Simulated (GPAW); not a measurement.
Entries from a set of simulations; values are calculated unless marked as measured.

```cif
data_w2co2
_symmetry_space_group_name_H-M 'P 1'
_symmetry_Int_Tables_number 1
_cell_length_a 3.0950
_cell_length_b 3.0950
_cell_length_c 18.5019
_cell_angle_alpha 90.000
_cell_angle_beta 90.000
_cell_angle_gamma 120.000
_cell_volume 153.49
loop_
_atom_site_label
_atom_site_type_symbol
_atom_site_fract_x
_atom_site_fract_y
_atom_site_fract_z
_atom_site_occupancy
O1 O 0.33333 0.66667 0.37834 1
W2 W 0.66667 0.33333 0.44001 1
C3 C 0.00000 0.00000 0.50000 1
W4 W 0.33333 0.66667 0.55999 1
O5 O 0.66667 0.33333 0.62166 1
_calc_subject 'W2CO2 MXene monolayer: work function by functional and basis'
_calc_method 'GPAW, PAW setups; slab in vacuum (and 2 further levels or steps)'
_calc_program 'GPAW 26.7.0'
_calc_settings_of_one_run 'mode pw, cutoff 500 eV, PBE, k mesh (12, 12), fermi-dirac smearing, smearing width 0.05 eV, nbands 160, dipole on, probe 4.8 Å, vac 7 Å'
_calc_cost '10 runs, 36 min in all on 1 thread of Arm Neoverse V1, shared host (the runs of this entry)'
_calc_notes 'The layer’s cell and atoms come from the relaxation; spin-orbit coupling and temperature are left out.'
_calc_work_function_upper_and_lower_face '5.797 and 5.804 eV'
_calc_dipole_along_the_normal '4.1e-4 e Å'
```

[Logs are printed without paths, hosts, clocks, repeated set-up lines and the standing remarks that a program may print on its own settings, such as how far it seeks lower states.]

[Hosts, paths, dates, database ids (printed as entryN), source tags and the programs' standing remarks are cut or masked in the printed files.]
